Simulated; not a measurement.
# What MgBiS3 (built on the sites of a database entry of BaBiO3) distorts into

Aim: this structure of MgBiS3 (built on the sites of a database entry of BaBiO3) is to be tested for unstable modes, and one is followed downhill.

Calculated with an electronic-structure code; DFT RPBE, scalar-relativistic, plane waves, PAW.

The structure was built from a prototype and need not be the compound's stable phase.

## Step 1: Set-up

It takes space group Pm-3m (No. 221, cubic). Conventional cell: a = 5.224 Å, b = 5.224 Å, c = 5.224 Å, α = 90.00°, β = 90.00°, γ = 90.00°. Nearest to Mg lie 12 S at 3.69 Å. Nearest to Bi lie 6 S at 2.61 Å. Nearest to S lie 2 Bi at 2.61 Å. Farther neighbours and most contacts between anions are not listed.

## Step 2: Response at finite wavevector

The cell comes from relaxations at this level that are not shown. Stability and thermal properties need the whole zone. Linear response on a 2×2×2 q mesh gives force constants as far as a supercell of that size would.

input.yaml

```yaml
crystal:
  lattice:
    - [5.2242540258, 0.0, 0.0]
    - [0.0, 5.2242540258, 0.0]
    - [0.0, 0.0, 5.2242540258]
  atoms:
    - { symbol: Mg, position: [0.5, 0.5, 0.5] }
    - { symbol: Bi, position: [0.0, 0.0, 0.0] }
    - { symbol: S, position: [0.0, 0.5, 0.0] }
    - { symbol: S, position: [0.5, 0.0, 0.0] }
    - { symbol: S, position: [0.0, 0.0, 0.5] }
kpoints:
  mp_grid: { grid: [8, 8, 8] }
hamiltonian:
  xc: rpbe
scf:
  occupations: { method: methfessel_paxton, width: 0.2 }
output:
  eigenvalues: true
phonons:
  method: dfpt
  qmesh: [2, 2, 2]
  temperatures: { t_max: 1000, t_step: 50 }
  qpath:
    path:
      - [[0.0, 0.0, 0.0], [0.0, 0.5, 0.0], [0.5, 0.5, 0.0], [0.0, 0.0, 0.0], [0.5, 0.5, 0.5], [0.0, 0.5, 0.0]]
      - [[0.5, 0.5, 0.5], [0.5, 0.5, 0.0]]
    npoints: 10
```

Run with:

```
$ dft run input.yaml --threads 8 --pin off --max-ram 14336MiB --backend cpu --events-out ev --progress --plain --runs-dir out
```

Numbers of over 12 decimals in the logs are rounded to 6 here.

Output:

```text
Engine: dft, x86_64-unknown-linux-gnu
Pseudopotentials: kind: paw
Pseudopotential: Mg, paw, valence charge 10, recommended cutoff 420 eV (normal), Mg.paw
Pseudopotential: Bi, paw, valence charge 15, recommended cutoff 420 eV (normal), Bi.paw
Pseudopotential: S, paw, valence charge 6, recommended cutoff 420 eV (normal), S.paw
Functional definition: RPBE
  parameter kappa = 0.804
  parameter beta = 0.066725
  exchange = rpbe_x(kappa = kappa, mu = beta*pi^2/3)
  correlation = pbe_c(beta = beta)
Crystal: 5 atoms, lattice volume = 142.585 Å³
Basis set: ecut = 420 eV, 2801 PW (Γ), exchange–correlation on 72×72×72 points (8 copies of the dense FFT grid, shifted against one another)
Bands: 27, of which v1, the nominal top of the filled ones, is band 22 counted from 1 (21 counted from 0)
Symmetry: 48 space group operations
k-points: 35 of 512
Non-local potential: Mg, projectors of the file, l = 0: 3, l = 1: 2, l = 2: 1
Non-local potential: Bi, projectors of the file, l = 0: 2, l = 1: 2, l = 2: 2, l = 3: 2
Non-local potential: S, projectors of the file, l = 0: 2, l = 1: 2, l = 2: 2
PAW form: soft (Blöchl's): semilocal exchange-correlation on the pseudo side does not see the compensation charge
PAW frozen core: Mg, regenerated for the run's functional, and the local potential with it (the file was generated under x = pbe(κ = 0.804, μ = 0.219515), c = pbe(β = 0.066725))
PAW frozen core: Bi, regenerated for the run's functional, and the local potential with it (the file was generated under x = pbe(κ = 0.804, μ = 0.219515), c = pbe(β = 0.066725))
PAW frozen core: S, regenerated for the run's functional, and the local potential with it (the file was generated under x = pbe(κ = 0.804, μ = 0.219515), c = pbe(β = 0.066725))
PAW one-centre angular grid: Mg, 110 points (default); XC on 64 Gauss nodes
PAW one-centre angular grid: Bi, 590 points (default); XC on 64 Gauss nodes
PAW one-centre angular grid: S, 110 points (default); XC on 64 Gauss nodes
Initial density: superposition of atomic densities (neutral atoms: chi_scale 0, normalization atom), corrected by the library's trained network
Initial wavefunctions: pseudopotential atomic-orbital guess
Functional: x = rpbe, c = pbe(β = 0.066725)
SCF iter   1: F=—  HF=-17054.264198 eV  |F-HF|=—  |Δ(HF+E_count)|=         —  Δρ=3.57e-3  dr2=6.80e-2  ethr=1.77e-3  ⟨swp⟩=6.4  Hψ=4465  notcnv=0
preconditioner: auto → Kerker (q_TF=auto, 2.234 Å⁻¹)  [metal: Δε(μ)=0.018 eV  Ē_g=8.273 eV  σ=0.200 eV  W_gap=0.07  n_scr=26 (ndim 8)  ℏωp=15.5 eV  f_vac=0.006  D(μ)=3.83/eV (n_scr^D=26)]
SCF iter   2: F=—  HF=-17054.255197 eV  |F-HF|=—  |Δ(HF+E_count)|=   9.00e-3  S|Δr|=    0.00e0  Δρ=2.49e-3  dr2=3.62e-2  ethr=1.58e-4  ⟨swp⟩=1.0  Hψ=1225  notcnv=0  defer=4
SCF iter   3: F=—  HF=-17054.247191 eV  |F-HF|=—  |Δ(HF+E_count)|=   8.01e-3  S|Δr|=    0.00e0  Δρ=6.61e-4  dr2=1.88e-3  ethr=8.41e-5  ⟨swp⟩=2.0  Hψ=1098  notcnv=0  defer=4
SCF iter   4: F=—  HF=-17054.246718 eV  |F-HF|=—  |Δ(HF+E_count)|=   4.74e-4  S|Δr|=    0.00e0  Δρ=2.70e-4  dr2=1.60e-4  ethr=4.38e-6  ⟨swp⟩=2.2  Hψ=1595  notcnv=0  defer=4
SCF iter   5: F=—  HF=-17054.246693 eV  |F-HF|=—  |Δ(HF+E_count)|=   2.43e-5  S|Δr|=    0.00e0  Δρ=7.05e-5  dr2=1.07e-5  ethr=3.71e-7  ⟨swp⟩=2.2  Hψ=1560  notcnv=0  defer=4
SCF iter   6: F=—  HF=-17054.246687 eV  |F-HF|=—  |Δ(HF+E_count)|=   6.16e-6  S|Δr|=    0.00e0  Δρ=2.98e-5  dr2=2.77e-6  ethr=2.50e-8  ⟨swp⟩=2.6  Hψ=1759  notcnv=0  defer=4
SCF iter   7: F=—  HF=-17054.246703 eV  |F-HF|=—  |Δ(HF+E_count)|=   1.61e-5  S|Δr|=    0.00e0  Δρ=7.72e-6  dr2=2.08e-7  ethr=6.43e-9  ⟨swp⟩=2.4  Hψ=1417  notcnv=0  defer=10
SCF iter   8: F=—  HF=-17054.246703 eV  |F-HF|=—  |Δ(HF+E_count)|=   1.85e-7  S|Δr|=    0.00e0  Δρ=2.80e-6  dr2=2.50e-8  ethr=4.83e-10  ⟨swp⟩=2.0  Hψ=1355  notcnv=0  defer=10
SCF iter   9: F=—  HF=-17054.246703 eV  |F-HF|=—  |Δ(HF+E_count)|=   2.64e-8  S|Δr|=    0.00e0  Δρ=8.73e-7  dr2=3.94e-9  ethr=5.82e-11  ⟨swp⟩=2.1  Hψ=1273  notcnv=0  defer=10
SCF iter  10: F=—  HF=-17054.246703 eV  |F-HF|=—  |Δ(HF+E_count)|=   1.63e-9  S|Δr|=    0.00e0  Δρ=2.82e-7  dr2=2.00e-10  ethr=9.17e-12  ⟨swp⟩=2.0  Hψ=1164  notcnv=0  defer=10
SCF iter  11: F=-17054.246703 eV  HF=-17054.246703 eV  |F-HF|=7.28e-12  |Δ(HF+E_count)|=  4.22e-10  S|Δr|=    0.00e0  Δρ=6.24e-8  dr2=9.32e-12  ethr=1.00e-12  ⟨swp⟩=9.5  Hψ=5705  notcnv=0
SCF 1 converged in 11 iterations: F = -17054.246703 eV  dr2 = 9.32e-12
  greatest PAW one-centre occupation: 1.000 electrons in one spin orbital (limit 2), on the Mg atom at site 0 (counted from 0), in its partial waves of l = 0
phonons: the bands overlap, so this run is a metal and interpolates without the dipole-dipole term. If the crystal is really an insulator or semiconductor, its LO-TO splitting is missing
NSCF: frozen V_eff on 35 k-points
NSCF: frozen V_eff on 125 k-points
DFPT response loops at q = (0, 0, 0) (fractional): preconditioner auto → Kerker (q_TF=auto, 2.234 Å⁻¹) (partly filled bands, converged f_vac=0.003); β = 1.00, the filter's whole step (`scf.mixing.beta` (0.50) is not read by the response loops under this deck's `scf.mixing.preconditioner`; to damp them name `kerker` or `kerker_dos`, under which they read `scf.mixing.beta`, and type it under 1.00, their step now; both keys bind the ground state too); Broyden in place of MSR1
NSCF: frozen V_eff on 250 k-points
DFPT response loops at q = (0, 0, -0.5) (fractional): mixed as the last ones told, above
NSCF: frozen V_eff on 250 k-points
DFPT response loops at q = (0, -0.5, -0.5) (fractional): mixed as the last ones told, above
NSCF: frozen V_eff on 250 k-points
DFPT response loops at q = (-0.5, -0.5, -0.5) (fractional): mixed as the last ones told, above
SCF converged after 11 iterations
Stability not checked: this state was not tested for a lower state beside it, because cold or Methfessel-Paxton smearing, or corrected tetrahedra, fill the levels in a way that the test cannot read (fill_not_monotonic; see scf.lower_state_search)
Free energy (F): -17054.246703 eV
Harris-Foulkes:  -17054.246703 eV  (|F-HF|=7.28e-12)
Internal energy: -17054.237570 eV  (E = F + TS)
E sigma→0 (E₀):  -17054.244420 eV
Entropy (-TS):   -0.009133 eV (-1.827 meV/atom)
Fermi energy:    4.631095 eV
--- Per-component energies (eV) ---
  E_band       = -578.438482
  E_kinetic    = 691.296880
  E_local      = -4107.198559  (includes V_loc(G=0)·N_el)
  E_nonlocal   = 743.953650
  E_hartree    = 1432.661360
  E_xc         = -468.279930
  E_vxc        = -437.808162  (∫ρ·V_xc dr)
  E_paw        = -12788.097897  (= ΣΔE_a)
  E_vpaw       = -334.004559  (= ΣTr[D̂ρ^β])
  E_aug_tail   = -0.000426  (compensation charges beyond the density's cutoff)
  E_ewald      = -2558.495293
  E_core_change = -0.077355  (= ΣΔE_core)
  E_smearing   = -0.009133  (= −TS)
  E_closure    = -0.000000  (closes the sum)
  Σ components = -17054.246703   (vs F -17054.246703, Δ=0.00e0)
--- Band table (eV; the first three rows and the last of 35) ---
  k-point 0: bands = [... 18 lower, 3.7167, 3.8471, 3.8471, 3.8471, 4.3013, 10.3506, 10.3506, 10.4770, ... 1 higher]
  k-point 1: bands = [... 18 lower, 3.6744, 3.7968, 3.8206, 3.8206, 4.7603, 9.7230, 10.0644, 10.0644, ... 1 higher]
  k-point 2: bands = [... 18 lower, 3.5141, 3.6815, 3.8177, 3.8177, 5.4357, 8.8637, 9.7686, 9.7686, ... 1 higher]
  k-point 34: bands = [... 18 lower, 4.3775, 4.7918, 4.7918, 4.7918, 6.3789, 6.3789, 6.3789, 6.9061, ... 1 higher]
--- Phonons (Γ-DFPT): 4 representative perturbations + reference (Σ response iterations 12) ---
  ASR residual: 3.257e-5 → 0.000e0 eV/Å²; symmetrization residual: 4.395e-6 eV/Å²
  ASR residual per site (eV/Å²): 2.03e-5 8.40e-7 3.26e-5 3.26e-5 3.26e-5
  Γ frequencies (cm⁻¹): -192.88 -192.88 -192.88 -178.11 -178.11 -178.11 0.00 0.00 0.00 26.49 26.49 26.49 265.80 265.80 265.80
--- Phonons (arbitrary-q DFPT): 4 irreducible q on the 2×2×2 mesh ---
  q = [0.0000, 0.0000, 0.0000] (star 1, of the zone-centre solve; hermiticity 1.17e-6, symmetrization 4.34e-12): -192.88 -192.88 -192.88 -178.11 -178.11 -178.11 0.00 0.00 0.00 26.49 26.49 26.49 265.80 265.80 265.80
  q = [0.0000, 0.0000, -0.5000] (star 3, 9 solved perturbations in 975 linear systems a pass and spin channel, the states on 125 of 512 k-point pairs; hermiticity 5.70e-7, symmetrization 3.78e-8): -183.09 -183.09 -172.37 -127.75 -127.75 -121.72 -105.71 -57.79 -57.79 32.39 32.39 116.66 270.96 270.96 332.58
  q = [0.0000, -0.5000, -0.5000] (star 3, 9 solved perturbations in 975 linear systems a pass and spin channel, the states on 125 of 512 k-point pairs; hermiticity 1.22e-6, symmetrization 2.34e-8): -186.60 -186.60 -171.69 -140.56 -119.41 -119.41 -40.26 4.74 4.74 43.82 123.17 123.17 277.60 320.83 335.97
  q = [-0.5000, -0.5000, -0.5000] (star 1, 4 solved perturbations in 350 linear systems a pass and spin channel, the states on 125 of 512 k-point pairs; hermiticity 9.96e-7, symmetrization 8.62e-8): -191.55 -191.55 -191.55 -172.99 -172.99 -172.99 106.89 106.89 106.89 125.64 125.64 125.64 320.11 320.11 341.03
  sum rule: each row above includes the acoustic sum rule's correction from the zone centre's row sums; it moved no ω² by more than (0.53 cm⁻¹)²
  mesh force constants: q→R imaginary residual 5.23e-18; ASR residual 3.257e-5 → 0.000e0 eV/Å²; symmetrization residual 1.421e-14 eV/Å²
  interpolated dispersion: 62 rows × 15 modes
  density of states and harmonic sums: on the 12×12×12 q-mesh, interpolated from the force constants of a 2×2×2 supercell (no non-analytic term)
  largest difference from the sums on the solved wave vectors: F 1.01e-1 eV, S 1.43e-4 and C_V 2.47e-5 eV/K
  zero-point energy: 0.076269 eV/cell   skipped modes (ω ≤ 0): 634, of them read as no rigid motion or as one in doubt: 631 (7.587e0 modes/cell left out, lowest -192.88 cm⁻¹)   left out of the sums: 5.06e-1 of the cell's modes: C_V's classical limit lies that fraction below 3 k_B per atom; for a crystal, a wire or a layer, F and S can be off by more, and a phonons.interpolated_qmesh denser along its periods is the remedy for the sampling
```

It took 86 s on 8 threads of Intel Xeon Platinum 8488C (Sapphire Rapids), shared host; peak memory 1.6 GiB; 10 min of CPU time.

In the SCF lines HF is the Harris–Foulkes energy and dr2 the Hartree energy of the density residual, in eV; the loop may stop once dr2 is under the threshold and the program's other checks hold. Hψ counts applications of the Hamiltonian.

This step gave:

| Quantity | Value |
| --- | --- |
| volume per atom | 28.52 Å³ |
| gap on the k-mesh | 0 eV |
| sum-rule residual before enforcement | 3.26e-5 eV/Å² |
| lowest frequency on the path | -192.9 cm⁻¹ |
| point group | m-3m |
| highest frequency on the path or at a solved wavevector | 341.0 cm⁻¹ |
| highest optical mode at the zone centre (no LO-TO term) | 265.8 cm⁻¹ |
| lowest optical zone-centre mode | -192.9 cm⁻¹ |
| lowest mode on the q mesh (acoustic modes at Γ apart) | -192.9 cm⁻¹ |

Frequencies (cm⁻¹) solved at each irreducible wavevector; negative means imaginary. Frequencies by wavevector, by row:

```
q in reciprocal lattice units  star  mode 1  mode 2  mode 3  mode 4  mode 13  mode 14  mode 15
                        0 0 0     1  -192.9  -192.9  -192.9  -178.1    265.8    265.8    265.8
                     0 0 -0.5     3  -183.1  -183.1  -172.4  -127.8      271      271    332.6
                  0 -0.5 -0.5     3  -186.6  -186.6  -171.7  -140.6    277.6    320.8      336
               -0.5 -0.5 -0.5     1  -191.6  -191.6  -191.6    -173    320.1    320.1      341
```

Interpolated from a 2×2×2 q mesh. The phonon branches at the labelled points (cm⁻¹):

```
    point  branch 1  branch 2  branch 3  branch 4  branch 12  branch 13  branch 14  branch 15
        Γ      -193      -193      -193      -178         26        266        266        266
  halfway      -188      -188      -175      -169         86        268        268        300
        X      -183      -183      -172      -128        117        271        271        333
  halfway      -188      -170      -169      -169        120        274        299        332
        M      -187      -187      -172      -141        123        278        321        336
  halfway      -188      -178      -172      -171         90        271        296        304
        Γ      -193      -193      -193      -178         26        266        266        266
  halfway      -186      -186      -169      -150         92        297        297        309
        R      -192      -192      -192      -173        126        320        320        341
  halfway      -185      -177      -176      -169        122        298        303        331
        X      -183      -183      -172      -128        117        271        271        333
jump to R      -192      -192      -192      -173        126        320        320        341
  halfway      -188      -188      -172      -172        125        301        320        336
        M      -187      -187      -172      -141        123        278        321        336
```

Symmetry leaves 4 wavevectors to solve. The lowest mode among them, the acoustic zeros apart, lies at Γ and is imaginary, 192.9i cm⁻¹, so the energy falls along it.

## Step 3: The mode frozen in, largest atomic shift 0 Å

The mode followed lies at Γ with frequency 192.9i cm⁻¹ and is 3-fold degenerate, the softest among the wavevectors solved. At small amplitude the distorted cell has space group no. 99 by a symmetry search on the positions. The undistorted cell that holds it gives the zero of energy on the same k mesh.

input.yaml, the sections that differ from step 2:

```yaml
output:
  forces: true
  stress: true
  eigenvalues: true
# crystal, kpoints, hamiltonian, scf: as in step 2
# phonons: removed
```

Output:

```text
[...]
Crystal: 5 atoms, lattice volume = 142.585 Å³
Basis set: ecut = 420 eV, 2801 PW (Γ), exchange–correlation on 72×72×72 points (8 copies of the dense FFT grid, shifted against one another)
Bands: 27, of which v1, the nominal top of the filled ones, is band 22 counted from 1 (21 counted from 0)
Symmetry: 48 space group operations
[...]
k-points: 35 of 512
[...]
k-point 0: bands = [... 18 lower, 3.7167, 3.8471, 3.8471, 3.8471, 4.3014, 10.3508, 10.3508, 10.4770, ... 1 higher]
  k-point 1: bands = [... 18 lower, 3.6744, 3.7968, 3.8205, 3.8205, 4.7604, 9.7231, 10.0645, 10.0645, ... 1 higher]
  k-point 2: bands = [... 18 lower, 3.5141, 3.6815, 3.8177, 3.8177, 5.4357, 8.8638, 9.7686, 9.7686, ... 1 higher]
  k-point 34: bands = [... 18 lower, 4.3775, 4.7918, 4.7918, 4.7918, 6.3789, 6.3789, 6.3789, 6.9062, ... 1 higher]
[key lines of the parts left out:]
SCF converged after 8 iterations
Free energy (F): -17054.246703 eV
Fermi energy:    4.631101 eV
P = ⅓ Tr σ = -0.0006 GPa (-0.006 kbar)
```

Elapsed: 0.93 s, on 8 threads; peak memory 0.64 GiB; 5.5 s of CPU time.

This run has no spin polarisation although its electron count is odd.

This step gave:

- pressure: -5.96e-4 GPa
- energy from the undistorted cell: 0 meV/atom

## Step 4: The mode frozen in, largest atomic shift 0.6 Å

The atoms are moved along the unstable eigenvector, the largest shift by 0.6 Å, with the cell fixed.

input.yaml, the sections that differ from step 3:

```yaml
crystal:
  lattice:
    - [5.2242540258, 0.0, 0.0]
    - [0.0, 5.2242540258, 0.0]
    - [0.0, 0.0, 5.2242540258]
  atoms:
    - { symbol: Mg, position: [0.5, 0.3851510671, 0.5] }
    - { symbol: Bi, position: [0.0, -0.0017873814, 0.0] }
    - { symbol: S, position: [0.0, 0.5063998482, 0.0] }
    - { symbol: S, position: [0.5, 0.0461595736, 0.0] }
    - { symbol: S, position: [0.0, 0.0461595736, 0.5] }
# kpoints, hamiltonian, scf, output: as in step 3
```

Output:

```text
[...]
Crystal: 5 atoms, lattice volume = 142.585 Å³
Basis set: ecut = 420 eV, 2801 PW (Γ), exchange–correlation on 72×72×72 points (8 copies of the dense FFT grid, shifted against one another)
Bands: 27, of which v1, the nominal top of the filled ones, is band 22 counted from 1 (21 counted from 0)
Symmetry: 8 space group operations
[...]
k-points: 75 of 512 (time reversal used)
[...]
k-point 0: bands = [... 18 lower, 3.5133, 3.7383, 3.9227, 3.9227, 4.9225, 9.3073, 9.9416, 9.9416, ... 1 higher]
  k-point 1: bands = [... 18 lower, 3.6119, 3.6949, 3.9284, 3.9302, 5.2047, 9.4161, 9.8922, 9.9127, ... 1 higher]
  k-point 2: bands = [... 18 lower, 3.4765, 3.7094, 3.8900, 3.9448, 5.7856, 9.1300, 9.8734, 9.9292, ... 1 higher]
  k-point 74: bands = [... 18 lower, 4.5643, 4.7649, 4.7649, 5.0325, 6.0210, 6.3920, 6.3920, 7.2393, ... 1 higher]
[key lines of the parts left out:]
SCF converged after 7 iterations
Free energy (F): -17055.018730 eV
Fermi energy:    4.636360 eV
P = ⅓ Tr σ = 0.3313 GPa (3.313 kbar)
```

The job ended after 2.3 s (8 threads; peak memory 0.67 GiB; 17 s of CPU time).

This step gave:

- pressure: 0.3313 GPa
- energy from the undistorted cell: -154.8 meV/atom

The energy, extrapolated to zero smearing, is -154.81 meV/atom against the undistorted cell.

The run ends at a pressure of 0.33 GPa, with forces up to 1.5 eV/Å.

## Step 5: Energy along the mode, all amplitudes (two of the runs are shown above)

An imaginary frequency means negative curvature, so the energy should fall and then rise again as anharmonic terms take over.

This step gave:

| Quantity | Value |
| --- | --- |
| depth at the lowest point sampled | 154.8 meV/atom |
| largest atomic shift at that point | 0.6 Å |

Table of energy from the parent by largest atomic shift:

```
largest atomic shift (Å)  energy from the parent (meV/atom)
                   0.000                                  0
                   0.040                             -0.763
                   0.080                              -3.05
                   0.140                              -9.32
                   0.220                              -22.9
                   0.320                              -47.9
                   0.450                              -92.0
                   0.600                               -155
```

Displacement at unit largest shift by atom:

```
atom  x (Å)  y (Å)  z (Å)  size
 Mg1   0.00  -1.00   0.00  1.00
 Bi2   0.00  -0.02   0.00  0.02
  S3   0.00   0.06   0.00  0.06
  S4   0.00   0.40   0.00  0.40
  S5   0.00   0.40   0.00  0.40
```

The lowest of the steps tried is the last one, at 0.6 Å, 155 meV/atom below the parent; the bottom of the well need not coincide with a step.

[end of part 1 of 3]

[Logs are printed without paths, hosts, clocks, repeated set-up lines and the standing remarks that a program may print on its own settings, such as how far it seeks lower states.]

[Hosts, paths, dates, database ids (printed as entryN), source tags and the programs' standing remarks are cut or masked in the printed files.]
